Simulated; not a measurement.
# Gap series from Os(0001) / 4.75 Å vacuum / Os(0001), part 2 of 2

The current across several gaps between the same faces, first Os(0001) / 4.75 Å vacuum / Os(0001).

unnamed code; plane-wave DFT, PBEsol, PAW files; density and current solved under bias between two reservoirs (Landauer), atoms on ideal sites; PAW set soft_1.

So far, I/V at the lowest positive bias, per cell (G₀): step 2 (gap of 4.75 Å) 0.101.

## Step 3: The sweep at 6.5 Å, gap 6.5 A, plane to plane

The gap changes to 6.5 Å.

The cell differs from the one that the last finished run ended in (c 66.267 → 68.017 Å).

input.yaml reads:

```yaml
crystal:
  lattice:
    - [2.7341, 0.0, 0.0]
    - [-1.36705, 2.3678000565, 0.0]
    - [0.0, 0.0, 68.0167]
  atoms:
    - { symbol: Os, position: [0.3333333333, 0.6666666667, 0.1029159015] }
    - { symbol: Os, position: [0.6666666667, 0.3333333333, 0.134670603] }
    - { symbol: Os, position: [0.3333333333, 0.6666666667, 0.1664253044] }
    - { symbol: Os, position: [0.6666666667, 0.3333333333, 0.1981800058] }
    - { symbol: Os, position: [0.3333333333, 0.6666666667, 0.2299347072] }
    - { symbol: Os, position: [0.6666666667, 0.3333333333, 0.2616894086] }
    - { symbol: Os, position: [0.3333333333, 0.6666666667, 0.29344411] }
    - { symbol: Os, position: [0.6666666667, 0.3333333333, 0.3251988115] }
    - { symbol: Os, position: [0.3333333333, 0.6666666667, 0.3569535129] }
    - { symbol: Os, position: [0.6666666667, 0.3333333333, 0.3887082143] }
    - { symbol: Os, position: [0.3333333333, 0.6666666667, 0.4204629157] }
    - { symbol: Os, position: [0.6666666667, 0.3333333333, 0.4522176171] }
    - { symbol: Os, position: [0.6666666667, 0.3333333333, 0.5477823829] }
    - { symbol: Os, position: [0.3333333333, 0.6666666667, 0.5795370843] }
    - { symbol: Os, position: [0.6666666667, 0.3333333333, 0.6112917857] }
    - { symbol: Os, position: [0.3333333333, 0.6666666667, 0.6430464871] }
    - { symbol: Os, position: [0.6666666667, 0.3333333333, 0.6748011885] }
    - { symbol: Os, position: [0.3333333333, 0.6666666667, 0.70655589] }
    - { symbol: Os, position: [0.6666666667, 0.3333333333, 0.7383105914] }
    - { symbol: Os, position: [0.3333333333, 0.6666666667, 0.7700652928] }
    - { symbol: Os, position: [0.6666666667, 0.3333333333, 0.8018199942] }
    - { symbol: Os, position: [0.3333333333, 0.6666666667, 0.8335746956] }
    - { symbol: Os, position: [0.6666666667, 0.3333333333, 0.865329397] }
    - { symbol: Os, position: [0.3333333333, 0.6666666667, 0.8970840985] }
kpoints:
  mp_grid: { grid: [8, 8, 1] }
hamiltonian:
  xc: pbesol
  pseudopotentials: { kind: paw, paw: { folder: soft_1 }, xc_functional: pbe }
scf:
  occupations: { method: fermi_dirac, width: 0.1 }
  max_iter: 80
output:
  current_voltage:
    leads: [[5, 7], [17, 19]]
    bias: [0.6]
    kmesh: [18, 18]
    de: 0.036
    electrode_ends: [11, 12]
  write_potential: true
  write_density: true
  volumetric_format: npy
```

Command:

```bash
$ dft run input.yaml --threads 4 --pin off --max-ram 15360MiB --backend cpu --events-out ev --progress --plain --runs-dir out
```

Numbers of over 12 decimals in the logs are rounded to 6 here.

The program printed:

```text
[...]
Crystal: 24 atoms, lattice volume = 440.327 Å³
Basis set: ecut = 420 eV, 8645 PW (Γ)
Bands: 231, of which v1, the nominal top of the filled ones, is band 192 counted from 1 (191 counted from 0)
Symmetry: 12 space group operations
[...]
k-points: 10 of 64 (time reversal used)
[...]
k-point 9: bands = [... 188 lower, 19.3530, 19.3567, 19.3746, 19.3780, 19.7473, 19.7473, 19.7966, 19.7967, ... 35 higher]
--- Current–voltage curve ---
[...]
electrodes : end at 30.76 and 37.26 Å
  density    : 256 bands, filled at a thermal energy of 1.000e-1 eV; current at 300 K
[...]
+0.6     1.5178e-7           1.1621e-7            1.4984e-7      3.3146e-10     +0.596           6.58e-3           58.4   10
  At 0 V the conductance is 2.3593e-7 S, 3.6443e12 S/m².
[key lines of the parts left out:]
SCF converged after 12 iterations
Free energy (F): -270050.737542 eV
Fermi energy:    18.383930 eV
```

Wall time 6 min (4 threads of Arm Neoverse V1, shared host); peak memory 2.8 GiB; 20 min of CPU time.

This step gave:

```yaml
free_energy: -270050.7375 eV
energy_at_zero_smearing: -270050.4695 eV
fermi_energy: 18.38 eV
conductance_at_0_v: 3.64e12 S/m²
conductance_at_0_v_per_cell: 0.003045 G₀
current_at_0p6_v: 1.52e-7 A
voltage_drop_at_0p6_v: 0.5960 V
i_v_at_the_lowest_positive_bias_per_cell: 0.003265 G₀
```

Cell area 6.474 Å². Table of current through one cell, I by bias:

```
bias (V)  current through one cell, I (nA)
   0.000                                 0
   0.600                               152
```

I/V at 0.6 V is 0.003265 G0 per cell, against 0.1010 at 4.75 Å.

## Step 4: Gap of 3.25 Å, plane to plane

The gap changes to 3.25 Å.

The cell differs from the one that the last finished run ended in (c 68.017 → 64.767 Å).

input.yaml reads:

```yaml
crystal:
  lattice:
    - [2.7341, 0.0, 0.0]
    - [-1.36705, 2.3678000565, 0.0]
    - [0.0, 0.0, 64.7667]
  atoms:
    - { symbol: Os, position: [0.3333333333, 0.6666666667, 0.1080802326] }
    - { symbol: Os, position: [0.6666666667, 0.3333333333, 0.1414283884] }
    - { symbol: Os, position: [0.3333333333, 0.6666666667, 0.1747765441] }
    - { symbol: Os, position: [0.6666666667, 0.3333333333, 0.2081246999] }
    - { symbol: Os, position: [0.3333333333, 0.6666666667, 0.2414728556] }
    - { symbol: Os, position: [0.6666666667, 0.3333333333, 0.2748210114] }
    - { symbol: Os, position: [0.3333333333, 0.6666666667, 0.3081691672] }
    - { symbol: Os, position: [0.6666666667, 0.3333333333, 0.3415173229] }
    - { symbol: Os, position: [0.3333333333, 0.6666666667, 0.3748654787] }
    - { symbol: Os, position: [0.6666666667, 0.3333333333, 0.4082136345] }
    - { symbol: Os, position: [0.3333333333, 0.6666666667, 0.4415617902] }
    - { symbol: Os, position: [0.6666666667, 0.3333333333, 0.474909946] }
    - { symbol: Os, position: [0.6666666667, 0.3333333333, 0.525090054] }
    - { symbol: Os, position: [0.3333333333, 0.6666666667, 0.5584382098] }
    - { symbol: Os, position: [0.6666666667, 0.3333333333, 0.5917863655] }
    - { symbol: Os, position: [0.3333333333, 0.6666666667, 0.6251345213] }
    - { symbol: Os, position: [0.6666666667, 0.3333333333, 0.6584826771] }
    - { symbol: Os, position: [0.3333333333, 0.6666666667, 0.6918308328] }
    - { symbol: Os, position: [0.6666666667, 0.3333333333, 0.7251789886] }
    - { symbol: Os, position: [0.3333333333, 0.6666666667, 0.7585271444] }
    - { symbol: Os, position: [0.6666666667, 0.3333333333, 0.7918753001] }
    - { symbol: Os, position: [0.3333333333, 0.6666666667, 0.8252234559] }
    - { symbol: Os, position: [0.6666666667, 0.3333333333, 0.8585716116] }
    - { symbol: Os, position: [0.3333333333, 0.6666666667, 0.8919197674] }
kpoints:
  mp_grid: { grid: [8, 8, 1] }
hamiltonian:
  xc: pbesol
  pseudopotentials: { kind: paw, paw: { folder: soft_1 }, xc_functional: pbe }
scf:
  occupations: { method: fermi_dirac, width: 0.1 }
  max_iter: 80
output:
  current_voltage:
    leads: [[5, 7], [17, 19]]
    bias: [0.6]
    kmesh: [18, 18]
    de: 0.036
    electrode_ends: [11, 12]
  write_potential: true
  write_density: true
  volumetric_format: npy
```

The program printed:

```text
[...]
Crystal: 24 atoms, lattice volume = 419.287 Å³
Basis set: ecut = 420 eV, 8239 PW (Γ)
Bands: 231, of which v1, the nominal top of the filled ones, is band 192 counted from 1 (191 counted from 0)
Symmetry: 12 space group operations
[...]
k-points: 10 of 64 (time reversal used)
[...]
k-point 2: bands = [... 188 lower, 18.6978, 18.7774, 18.7800, 18.8734, 18.8791, 19.0475, 19.1045, 19.1252, ... 35 higher]
  k-point 9: bands = [... 188 lower, 20.3680, 20.5507, 20.5550, 20.9250, 20.9329, 20.9616, 20.9779, 21.0047, ... 35 higher]
--- Current–voltage curve ---
[...]
electrodes : end at 30.76 and 34.01 Å
  density    : 254 bands, filled at a thermal energy of 1.000e-1 eV; current at 300 K
[...]
At 0 V the conductance is 2.5250e-5 S, 3.9004e14 S/m².
[key lines of the parts left out:]
SCF converged after 12 iterations
Free energy (F): -270051.605918 eV
Fermi energy:    19.570509 eV
```

Elapsed: 5.3 min, on 4 threads; peak memory 2.6 GiB.

This step gave:

```
free energy                               : -270051.6059 eV
energy at zero smearing                   : -270051.3510 eV
Fermi energy                              : 19.57 eV
conductance at 0 V                        : 3.90e14 S/m²
conductance at 0 V per cell               : 0.3259 G₀
current at 0.6 V                          : 1.21e-5 A
voltage drop at 0.6 V                     : 0.4426 V
I/V at the lowest positive bias, per cell : 0.2605 G₀
```

Cell area 6.474 Å². Table of current through one cell, I by bias:

```
bias (V)  current through one cell, I (μA)
   0.000                                 0
   0.600                              12.1
```

I/V at 0.6 V is 0.2605 G0 per cell, against 0.003265 at 6.5 Å. The conductance at 0 V is 1.3 times that: the 0 V transmission averaged over ±0.3 eV is 0.30; the step from there to 0.26 is the change of the transmission under bias.

By hand for the two widest gaps: β = ln(0.101/0.00326) / (6.5 − 4.75) Å = 1.96 Å⁻¹, and ħ²β²/8m = 0.9525 eV Å² × β² = 3.66 eV.

## Step 5: All levels side by side

Times are for 4 threads of Arm Neoverse V1, shared host. The runs compared:

```
no.  gap (A, plane to plane)  I/V at the lowest positive bias, per cell (G₀)  current at 0.6 V (A)     time  memory (GiB)
  1                     3.25                                          0.2605               1.21e-5  5.3 min           2.6
  2                     4.75                                          0.1010               4.69e-6  5.8 min           3.0
  3                      6.5                                        0.003265               1.52e-7    6 min           2.8
```

The runs together. Transmission per spin at 0 V, zone mean against energy, zero at the Fermi level:

```
energy (eV)   3.25    4.75      6.5
     -0.288  0.230   0.145   0.0153
     -0.252  0.240   0.154   0.0146
     -0.216  0.255   0.173   0.0182
     -0.180  0.280   0.178   0.0361
     -0.144  0.309   0.182   0.0161
     -0.108  0.328   0.141  0.00611
     -0.072  0.319   0.119  0.00396
     -0.036  0.343   0.113  0.00308
      0.000  0.327   0.132  0.00262
      0.036  0.328   0.119  0.00271
      0.072  0.292   0.127  0.00322
      0.108  0.287   0.116  0.00211
      0.144  0.294  0.0961  0.00189
      0.180  0.307  0.0894  0.00179
      0.216  0.309  0.0851  0.00170
      0.252  0.326  0.0839  0.00163
      0.288  0.356  0.0993  0.00160
```

## Step 6: What came out

```
I/V at 0.6 V, gap 3.25 Å                      : 0.2605 G0 per cell
I/V at 0.6 V, gap 4.75 Å                      : 0.1010 G0 per cell
I/V at 0.6 V, gap 6.5 Å                       : 0.003265 G0 per cell
decay constant β over all gaps                : 1.36 Å⁻¹
decay constant β between the two widest gaps  : 1.96 Å⁻¹
apparent barrier ħ²β²/8m from the widest gaps : 3.66 eV
```

**Reading.** Between the two widest gaps the current (at 0.6 V) falls by a factor of 7.1 per ångström (β = 2.0 Å⁻¹), an apparent barrier of 3.7 eV. The gaps are counted from plane to plane of nuclei. Over all gaps β is 1.4 Å⁻¹, lower, since the current saturates towards contact (0.26 G0 per cell at 3.25 Å). An apparent barrier under the work function is expected while the two surface potentials overlap. The conductance at 0 V is 1.3 times I/V at 3.25 Å. At 3.25 Å the 0 V transmission averaged over ±0.3 eV is 0.30; the step from there to 0.26 is the change of the transmission under bias. The decay is taken from the current. At 0.6 V the share of the bias that falls between the cuts in the two leads rises from 74 % at 3.25 Å to 99.3 % at 6.5 Å. On every other k-point the current at 6.5 Å differs by up to 23 % (at 0.6 V), so the mesh isn't converged. Spin-orbit coupling is left out, which matters for Os.

[Logs are printed without paths, hosts, clocks, repeated set-up lines and the standing remarks that a program may print on its own settings, such as how far it seeks lower states.]

[Hosts, paths, dates, database ids (printed as entryN), source tags and the programs' standing remarks are cut or masked in the printed files.]
